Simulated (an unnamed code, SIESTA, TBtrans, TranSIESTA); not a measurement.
# Rh(111) with the stacking steps - -: electron transport, part 3 of 4

Which level of theory is enough for the transmission of Rh(111) with the stacking steps - -? The current runs along the third cell vector; the first and last atoms are layers of the leads.

SIESTA 5.4.2, TranSIESTA 5.4.2, TBtrans 5.4.2 and the unnamed code; PBE, numerical atomic orbitals (DZP), PseudoDojo norm-conserving files converted to PSML; other levels are named step by step (the session's first sound run).

So far, transmission at the Fermi level: step 4 (T(E) at 0 V, case PBE, DZP) 1.55; step 5 (unnamed code, PBE, case plane waves) 1.48. Also open channels of the lead: step 4 1.78.

### Step 6. Self-consistent junction, 0 V, case functional LDA

This step: LDA, numerical atomic orbitals (DZP), PseudoDojo norm-conserving files converted to PSML; open system by non-equilibrium Green functions (TranSIESTA 5.4.2).

Changed here: functional LDA. The functional moves the levels of the channel against the Fermi level. The electrode was run again at this level first.

DEV.fdf

```
SystemLabel DEV
NumberOfAtoms 16
NumberOfSpecies 1
%block ChemicalSpeciesLabel
  1 45 Rh
%endblock ChemicalSpeciesLabel
LatticeConstant 1.0 Ang
%block LatticeVectors
  2.708219 0.000000 0.000000
  1.354109 2.345386 0.000000
  0.000000 0.000000 35.380024
%endblock LatticeVectors
AtomicCoordinatesFormat Ang
%block AtomicCoordinatesAndAtomicSpecies
  0.000000 0.000000 1.105626 1
  1.354109 0.781795 3.316877 1
  2.708219 1.563591 5.528129 1
  0.000000 0.000000 7.739380 1
  1.354109 0.781795 9.950632 1
  2.708219 1.563591 12.161883 1
  1.354109 0.781795 14.373135 1
  0.000000 0.000000 16.584386 1
  1.354109 0.781795 18.795638 1
  2.708219 1.563591 21.006890 1
  0.000000 0.000000 23.218141 1
  1.354109 0.781795 25.429393 1
  2.708219 1.563591 27.640644 1
  0.000000 0.000000 29.851896 1
  1.354109 0.781795 32.063147 1
  2.708219 1.563591 34.274399 1
%endblock AtomicCoordinatesAndAtomicSpecies
XC.Functional LDA
XC.Authors PW92
PAO.BasisSize DZP
PAO.EnergyShift 0.01 Ry
PAO.SplitNorm 0.15
Mesh.Cutoff 300 Ry
ElectronicTemperature 300 K
Spin non-polarized
MaxSCFIterations 200
SCF.MustConverge true
SCF.DM.Tolerance 0.002
SCF.H.Tolerance 0.03 eV
TS.SCF.DM.Tolerance 0.0001
TS.SCF.H.Tolerance 2.205e-04 Ry
SCF.Mixer.Method Pulay
SCF.Mixer.Weight 0.05
SCF.Mixer.History 10
WriteMullikenPop 1
%block kgrid.MonkhorstPack
  10 0 0 0.0
  0 10 0 0.0
  0 0 2 0.0
%endblock kgrid.MonkhorstPack
%block TS.Elecs
  Left
  Right
%endblock TS.Elecs
%block TS.Elec.Left
  HS ELEC.TSHS
  DM-init bulk
  chemical-potential Left
  semi-inf-direction -A3
  electrode-position 1
  bulk true
  Eta 0.0001 eV
  Out-of-core true
  tbt.Out-of-core false
%endblock TS.Elec.Left
%block TS.Elec.Right
  HS ELEC.TSHS
  DM-init bulk
  chemical-potential Right
  semi-inf-direction +A3
  electrode-position end -1
  bulk true
  Eta 0.0001 eV
  Out-of-core true
  tbt.Out-of-core false
%endblock TS.Elec.Right
%block TS.ChemPots
  Left
  Right
%endblock TS.ChemPots
%block TS.ChemPot.Left
  mu V/2
  contour.eq
    begin
      C-Left
      T-Left
    end
%endblock TS.ChemPot.Left
%block TS.Contour.C-Left
  part circle
  from -100.0 eV + V/2 to -10 kT + V/2
  points 40
  method g-legendre
%endblock TS.Contour.C-Left
%block TS.Contour.T-Left
  part tail
  from prev to inf
  points 10
  method g-fermi
%endblock TS.Contour.T-Left
%block TS.ChemPot.Right
  mu -V/2
  contour.eq
    begin
      C-Right
      T-Right
    end
%endblock TS.ChemPot.Right
%block TS.Contour.C-Right
  part circle
  from -100.0 eV - V/2 to -10 kT - V/2
  points 40
  method g-legendre
%endblock TS.Contour.C-Right
%block TS.Contour.T-Right
  part tail
  from prev to inf
  points 10
  method g-fermi
%endblock TS.Contour.T-Right
TS.Elecs.Neglect.Principal true
TS.Contours.Eq.Pole 2.5 eV
%block TS.Contours.nEq
  neq
%endblock TS.Contours.nEq
%block TS.Contour.nEq.neq
  part line
  from -|V|/2 - 5 kT to |V|/2 + 5 kT
  delta 0.02 eV
  method mid-rule
%endblock TS.Contour.nEq.neq
Diag.ParallelOverK true
SaveElectrostaticPotential true
DM.UseSaveDM true
SolutionMethod transiesta
TS.Voltage 0 eV
TS.SCF.dQ.Converge false
TS.Contours.nEq.Eta 0.005 eV
```

On the command line:

```bash
> OMP_NUM_THREADS=1 mpirun -n 4 siesta DEV.fdf > lda.scf0.out
```

The program printed:

```text
[...]
initatomlists: Number of atoms, orbitals, and projectors:     16   304   288
siesta: k-grid: Number of k-points = 116
ts: Voltage                                         =    0.0000 Volts
Attempting to read DM, EDM from TSDE file... Failed...
Attempting to read DM from file... Failed...
InitMesh: MESH = 30 x 30 x 384 = 345600
[...]
iscf     Eharris(eV)        E_KS(eV)     FreeEng(eV)     dDmax    Ef(eV) dHmax(eV)
[...]
ts-scf:   16   -58475.257664   -58475.259065   -58475.259065  0.000110 -4.669275  0.011266
[...]
ts-scf:   18   -58475.243228   -58475.244184   -58475.244184  0.000079 -4.669275  0.003562
ts-q:   169.451    50.452     0.549    50.452     0.548 -0.194E-03
ts-scf:   19   -58475.242834   -58475.243478   -58475.243478  0.000047 -4.669275  0.002915
[...]
SCF Convergence by DM+H criterion
max |DM_out - DM_in|         :     0.0000465207
max |H_out - H_in|      (eV) :     0.0029151027
     Q(TS) - Q(dev)          :    -0.0001936638
SCF cycle converged after 19 iterations
Total charge                  [Q]  :    271.99981
Excess charge                [dQ]  : -1.93664E-04
siesta:         Total =  -51064.637218
siesta:         Fermi =      -4.669275
Job completed
```

The open region is not held to a fixed charge; it ends 1.9e-4 electron under neutrality, which is small.

### Step 7. Transmission at zero bias, case functional LDA

This step: LDA, numerical atomic orbitals (DZP), PseudoDojo norm-conserving files converted to PSML; open system by non-equilibrium Green functions (TBtrans 5.4.2).

TBT.fdf

```
TS.Voltage 0 eV
%block TBT.k
  18 0 0 0.0
  0 18 0 0.0
  0 0 1 0.0
%endblock TBT.k
%block TBT.Contour.line
  from -1.02 eV to 1.02 eV
  delta 0.04 eV
  method mid-rule
%endblock TBT.Contour.line
TBT.T.Bulk true
TBT.DOS.Gf true
TBT.T.Eig 0
TBT.Elecs.Eta 0.0001 eV
%include DEV.fdf
```

On the command line:

```bash
> OMP_NUM_THREADS=1 mpirun -n 4 tbtrans TBT.fdf > lda.tbt0.out
```

The program printed:

```text
[set-up: chosen lines alone; mixer, timer, moment and ruler lines and repeats of a warning are left out throughout]
                           *  WELCOME TO TBtrans  *
reinit: Reading from file TBT.fdf
reinit: System Label: DEV
tbt: Number of transport k-points = 164
tbt: Electronic temperature (reference)             =  300.0000 K
tbt: No applied bias
tbt:           >> Electrodes <<
tbt: >> Left
tbt:   Chemical shift                               =    0.000000 eV
tbt:   Electronic temperature                       =  300.000000 K
[...]
tbt:   Electronic temperature                       =  300.000000 K
tbt:   Electrode self-energy imaginary Eta          =  0.1000E-03 eV
ts:              >> TBtrans contour <<
 Left principal cell is perfect!
 Right principal cell is perfect!
Region (10): [A]-device
  [ 4 -- 13 ]
  [ 1 -- 3 ]
  [ 4 -- 6 ]
  [ 14 -- 16 ]
  [ 11 -- 13 ]
Region (5): [TRI] device region
tbt: Estimated file size of DEV.TBT.nc: 9.805 MB
[...]
Currents (ensure entire Fermi function window):
Left -> Right, V [V] / I [A]:  0.00000     V /  0.00000     A
Left -> Right, V [V] / P [W]:  0.00000     V /  0.00000     W
```

One spin. The transmission by energy, zero at the Fermi level:

| energy (eV) | transmission |
| --- | --- |
| -1.000 | 1.36 |
| -0.920 | 1.40 |
| -0.800 | 1.29 |
| -0.720 | 1.29 |
| -0.600 | 1.32 |
| -0.520 | 1.42 |
| -0.440 | 1.48 |
| -0.320 | 1.44 |
| -0.240 | 1.44 |
| -0.160 | 1.46 |
| -0.040 | 1.50 |
| 0.000 | 1.55 |
| 0.040 | 1.61 |
| 0.120 | 1.72 |
| 0.160 | 1.68 |
| 0.240 | 1.57 |
| 0.320 | 1.53 |
| 0.440 | 1.25 |
| 0.520 | 1.02 |
| 0.600 | 0.881 |
| 0.720 | 0.685 |
| 0.800 | 0.551 |
| 0.920 | 0.516 |
| 1.000 | 0.536 |

The conductance is 1.56 G0, 0.63 % under that of the case PBE, DZP. Per area that is a resistance of 5.2e-4 Ω µm², or 0.0733 fΩ m² once the contact resistance of the lead's 1.818 channels (thermal mean) is taken off.

### Step 8. Self-consistent junction, 0 V, case energy shift 0.02 Ry

This step: PBE, numerical atomic orbitals (DZP), PseudoDojo norm-conserving files converted to PSML; open system by non-equilibrium Green functions (TranSIESTA 5.4.2).

Changed here: energy shift 0.02 Ry. The energy shift sets how far the orbitals reach: a smaller one gives longer tails, which matter for tunnelling. The electrode was run again at this level first.

Changes to DEV.fdf since step 6:

```diff
@@ -31,6 +31,6 @@
 %endblock AtomicCoordinatesAndAtomicSpecies
-XC.Functional LDA
-XC.Authors PW92
+XC.Functional GGA
+XC.Authors PBE
 PAO.BasisSize DZP
-PAO.EnergyShift 0.01 Ry
+PAO.EnergyShift 0.02 Ry
 PAO.SplitNorm 0.15
```

On the command line:

```bash
> OMP_NUM_THREADS=1 mpirun -n 4 siesta DEV.fdf > short.scf0.out
```

The program printed:

```text
[...]
initatomlists: Number of atoms, orbitals, and projectors:     16   304   288
siesta: k-grid: Number of k-points = 116
ts: Voltage                                         =    0.0000 Volts
Attempting to read DM, EDM from TSDE file... Failed...
Attempting to read DM from file... Failed...
InitMesh: MESH = 30 x 30 x 384 = 345600
[...]
iscf     Eharris(eV)        E_KS(eV)     FreeEng(eV)     dDmax    Ef(eV) dHmax(eV)
[...]
ts-scf:   14   -58521.289918   -58521.297778   -58521.297778  0.000094 -3.344701  0.005091
[...]
ts-scf:   16   -58521.266280   -58521.278729   -58521.278729  0.000116 -3.344701  0.003590
ts-q:   169.618    50.618     0.382    50.618     0.382  0.107E-03
ts-scf:   17   -58521.285509   -58521.282098   -58521.282098  0.000040 -3.344701  0.001740
[...]
SCF Convergence by DM+H criterion
max |DM_out - DM_in|         :     0.0000395539
max |H_out - H_in|      (eV) :     0.0017396718
     Q(TS) - Q(dev)          :     0.0001074808
SCF cycle converged after 17 iterations
Total charge                  [Q]  :    272.00011
Excess charge                [dQ]  :  1.07481E-04
siesta:         Total =  -51035.984845
siesta:         Fermi =      -3.344701
Job completed
```

The open region is not held to a fixed charge; it ends 1.1e-4 electron over neutrality, which is small.

### Step 9. Transmission at zero bias, case energy shift 0.02 Ry

This step: PBE, numerical atomic orbitals (DZP), PseudoDojo norm-conserving files converted to PSML; open system by non-equilibrium Green functions (TBtrans 5.4.2).

TBT.fdf is that of step 7.

On the command line:

```bash
> OMP_NUM_THREADS=1 mpirun -n 4 tbtrans TBT.fdf > short.tbt0.out
```

The program printed:

```text
[set-up: chosen lines alone; mixer, timer, moment and ruler lines and repeats of a warning are left out throughout]
                           *  WELCOME TO TBtrans  *
reinit: Reading from file TBT.fdf
reinit: System Label: DEV
tbt: Number of transport k-points = 164
tbt: Electronic temperature (reference)             =  300.0000 K
tbt: No applied bias
tbt:           >> Electrodes <<
tbt: >> Left
tbt:   Chemical shift                               =    0.000000 eV
tbt:   Electronic temperature                       =  300.000000 K
[...]
tbt:   Electronic temperature                       =  300.000000 K
tbt:   Electrode self-energy imaginary Eta          =  0.1000E-03 eV
ts:              >> TBtrans contour <<
 Left principal cell is perfect!
 Right principal cell is perfect!
Region (10): [A]-device
  [ 4 -- 13 ]
  [ 1 -- 3 ]
  [ 4 -- 6 ]
  [ 14 -- 16 ]
  [ 11 -- 13 ]
Region (4): [TRI] device region
tbt: Estimated file size of DEV.TBT.nc: 9.805 MB
[...]
Currents (ensure entire Fermi function window):
Left -> Right, V [V] / I [A]:  0.00000     V /  0.00000     A
Left -> Right, V [V] / P [W]:  0.00000     V /  0.00000     W
```

One spin. Table of transmission by energy, zero at the Fermi level:

energy (eV), transmission and a bar from the least value:
```
   -1.000       1.37 ######################
   -0.960       1.39 ######################
   -0.920       1.41 #######################
   -0.880       1.37 ######################
   -0.840       1.30 ####################
   -0.800       1.30 ####################
   -0.720       1.30 ####################
   -0.680       1.30 ####################
   -0.640       1.30 ####################
   -0.560       1.34 #####################
   -0.520       1.42 #######################
   -0.440       1.47 ########################
   -0.400       1.45 ########################
   -0.360       1.46 ########################
   -0.280       1.45 #######################
   -0.240       1.44 #######################
   -0.200       1.48 ########################
   -0.120       1.49 #########################
   -0.080       1.53 #########################
   -0.040       1.52 #########################
    0.000       1.54 ##########################
    0.040       1.61 ###########################
    0.080       1.68 #############################
    0.120       1.71 ##############################
    0.200       1.69 ##############################
    0.240       1.59 ###########################
    0.280       1.59 ###########################
    0.360       1.37 ######################
    0.400       1.29 ####################
    0.440       1.21 ##################
    0.520       1.00 ############
    0.560       0.93 ###########
    0.640       0.75 ######
    0.680       0.69 #####
    0.720       0.66 ####
    0.800       0.53 #
    0.840       0.52 #
    0.880       0.49 
    0.960       0.53 #
    1.000       0.54 #
```

The conductance is 1.56 G0, 0.71 % under that of the case PBE, DZP. Per area that is a resistance of 5.2e-4 Ω µm², or 0.0751 fΩ m² once the contact resistance of the lead's 1.823 channels (thermal mean) is taken off.

### Step 10. Self-consistent junction, 0 V, case basis DZ

This step: PBE, numerical atomic orbitals (DZ), PseudoDojo norm-conserving files converted to PSML; open system by non-equilibrium Green functions (TranSIESTA 5.4.2).

Changed here: basis DZ. A smaller basis is cheaper as a rule and a larger one more complete; the conductance shows what that is worth. The electrode was run again at this level first.

Changes to DEV.fdf since step 8:

```diff
@@ -33,4 +33,4 @@
 XC.Authors PBE
-PAO.BasisSize DZP
-PAO.EnergyShift 0.02 Ry
+PAO.BasisSize DZ
+PAO.EnergyShift 0.01 Ry
 PAO.SplitNorm 0.15
```

On the command line:

```bash
> OMP_NUM_THREADS=1 mpirun -n 4 siesta DEV.fdf > dz.scf0.out
```

The program printed:

```text
[...]
initatomlists: Number of atoms, orbitals, and projectors:     16   256   288
siesta: k-grid: Number of k-points = 116
ts: Voltage                                         =    0.0000 Volts
Attempting to read DM, EDM from TSDE file... Failed...
Attempting to read DM from file... Failed...
InitMesh: MESH = 30 x 30 x 384 = 345600
[...]
iscf     Eharris(eV)        E_KS(eV)     FreeEng(eV)     dDmax    Ef(eV) dHmax(eV)
[...]
ts-scf:   11   -58537.868206   -58537.867755   -58537.867755  0.000186 -3.988515  0.052705
[...]
ts-scf:   13   -58537.896011   -58537.882262   -58537.882262  0.000678 -3.988515  0.002296
ts-q:   170.210    51.215    -0.212    51.215    -0.214  0.358E-03
ts-scf:   14   -58537.885957   -58537.884100   -58537.884100  0.000071 -3.988515  0.002356
[...]
SCF Convergence by DM+H criterion
max |DM_out - DM_in|         :     0.0000713191
max |H_out - H_in|      (eV) :     0.0023558682
     Q(TS) - Q(dev)          :     0.0003582326
SCF cycle converged after 14 iterations
Total charge                  [Q]  :    272.00036
Excess charge                [dQ]  :  3.58233E-04
siesta:         Total =  -51038.205431
siesta:         Fermi =      -3.988515
Job completed
```

The open region is not held to a fixed charge; it ends 3.6e-4 electron over neutrality, which is small.

### Step 11. T(E) at 0 V, case basis DZ

This step: PBE, numerical atomic orbitals (DZ), PseudoDojo norm-conserving files converted to PSML; open system by non-equilibrium Green functions (TBtrans 5.4.2).

TBT.fdf is that of step 9.

On the command line:

```bash
> OMP_NUM_THREADS=1 mpirun -n 4 tbtrans TBT.fdf > dz.tbt0.out
```

The program printed:

```text
[set-up: chosen lines alone; mixer, timer, moment and ruler lines and repeats of a warning are left out throughout]
                           *  WELCOME TO TBtrans  *
reinit: Reading from file TBT.fdf
reinit: System Label: DEV
tbt: Number of transport k-points = 164
tbt: Electronic temperature (reference)             =  300.0000 K
tbt: No applied bias
tbt:           >> Electrodes <<
tbt: >> Left
tbt:   Chemical shift                               =    0.000000 eV
tbt:   Electronic temperature                       =  300.000000 K
[...]
tbt:   Electronic temperature                       =  300.000000 K
tbt:   Electrode self-energy imaginary Eta          =  0.1000E-03 eV
ts:              >> TBtrans contour <<
 Left principal cell is perfect!
 Right principal cell is perfect!
Region (10): [A]-device
  [ 4 -- 13 ]
  [ 1 -- 3 ]
  [ 4 -- 6 ]
  [ 14 -- 16 ]
  [ 11 -- 13 ]
Region (5): [TRI] device region
tbt: Estimated file size of DEV.TBT.nc: 8.273 MB
[...]
Currents (ensure entire Fermi function window):
Left -> Right, V [V] / I [A]:  0.00000     V /  0.00000     A
Left -> Right, V [V] / P [W]:  0.00000     V /  0.00000     W
```

One spin. Table of transmission by energy, zero at the Fermi level:

| energy (eV) | transmission |
| --- | --- |
| -1.000 | 1.60 |
| -0.920 | 1.57 |
| -0.800 | 1.49 |
| -0.720 | 1.49 |
| -0.600 | 1.46 |
| -0.520 | 1.62 |
| -0.440 | 1.63 |
| -0.320 | 1.64 |
| -0.240 | 1.62 |
| -0.160 | 1.61 |
| -0.040 | 1.62 |
| 0.000 | 1.70 |
| 0.040 | 1.79 |
| 0.080 | 1.79 |
| 0.160 | 1.74 |
| 0.240 | 1.68 |
| 0.320 | 1.45 |
| 0.440 | 1.09 |
| 0.520 | 0.947 |
| 0.600 | 0.824 |
| 0.720 | 0.619 |
| 0.800 | 0.488 |
| 0.920 | 0.520 |
| 1.000 | 0.507 |

The conductance is 1.70 G0, 8.0 % over that of the case PBE, DZP. Per area that is a resistance of 4.8e-4 Ω µm², or 0.0624 fΩ m² once the contact resistance of the lead's 1.952 channels (thermal mean) is taken off.

### Step 12. The junction at zero bias, case two zetas on s and p semicore shells

This step: PBE, numerical atomic orbitals (DZP), PseudoDojo norm-conserving files converted to PSML; open system by non-equilibrium Green functions (TranSIESTA 5.4.2).

Changed here: two zetas on s and p semicore shells. A second zeta on the semicore shells lowers the energy and can shift d bands. The electrode was run again at this level first.

Changes to DEV.fdf since step 10:

```diff
@@ -33,3 +33,3 @@
 XC.Authors PBE
-PAO.BasisSize DZ
+PAO.BasisSize DZP
 PAO.EnergyShift 0.01 Ry
@@ -49,2 +49,13 @@
 WriteMullikenPop 1
+%block PAO.Basis
+Rh 4
+  n=4 0 2
+    0.0 0.0
+  n=5 0 2 P 1
+    0.0 0.0
+  n=4 1 2
+    0.0 0.0
+  n=4 2 2
+    0.0 0.0
+%endblock PAO.Basis
 %block kgrid.MonkhorstPack
```

On the command line:

```bash
> OMP_NUM_THREADS=1 mpirun -n 4 siesta DEV.fdf > semicore.scf0.out
```

The program printed:

```text
[...]
initatomlists: Number of atoms, orbitals, and projectors:     16   368   288
siesta: k-grid: Number of k-points = 116
ts: Voltage                                         =    0.0000 Volts
Attempting to read DM, EDM from TSDE file... Failed...
Attempting to read DM from file... Failed...
InitMesh: MESH = 30 x 30 x 384 = 345600
[...]
iscf     Eharris(eV)        E_KS(eV)     FreeEng(eV)     dDmax    Ef(eV) dHmax(eV)
[...]
ts-scf:   16   -58545.941273   -58545.945665   -58545.945665  0.000038 -4.362492  0.020164
[...]
ts-scf:   18   -58545.950831   -58545.949946   -58545.949946  0.000080 -4.362492  0.015196
ts-q:   169.550    50.550     0.450    50.550     0.450 -0.940E-04
ts-scf:   19   -58545.957446   -58545.953638   -58545.953638  0.000056 -4.362492  0.002935
[...]
SCF Convergence by DM+H criterion
max |DM_out - DM_in|         :     0.0000564382
max |H_out - H_in|      (eV) :     0.0029353497
     Q(TS) - Q(dev)          :    -0.0000939677
SCF cycle converged after 19 iterations
Total charge                  [Q]  :    271.99991
Excess charge                [dQ]  : -9.39677E-05
siesta:         Total =  -51053.933681
siesta:         Fermi =      -4.362492
Job completed
```

The open region is not held to a fixed charge; it ends 9.4e-5 electron under neutrality, which is small.

[end of part 3 of 4]

[Logs are printed without paths, hosts, clocks, repeated set-up lines and the standing remarks that a program may print on its own settings, such as how far it seeks lower states.]

[Hosts, paths, dates, database ids (printed as entryN), source tags and the programs' standing remarks are cut or masked in the printed files.]

[The hand estimate by Mott's formula is printed only where it lies within 25 % of the full integral.]
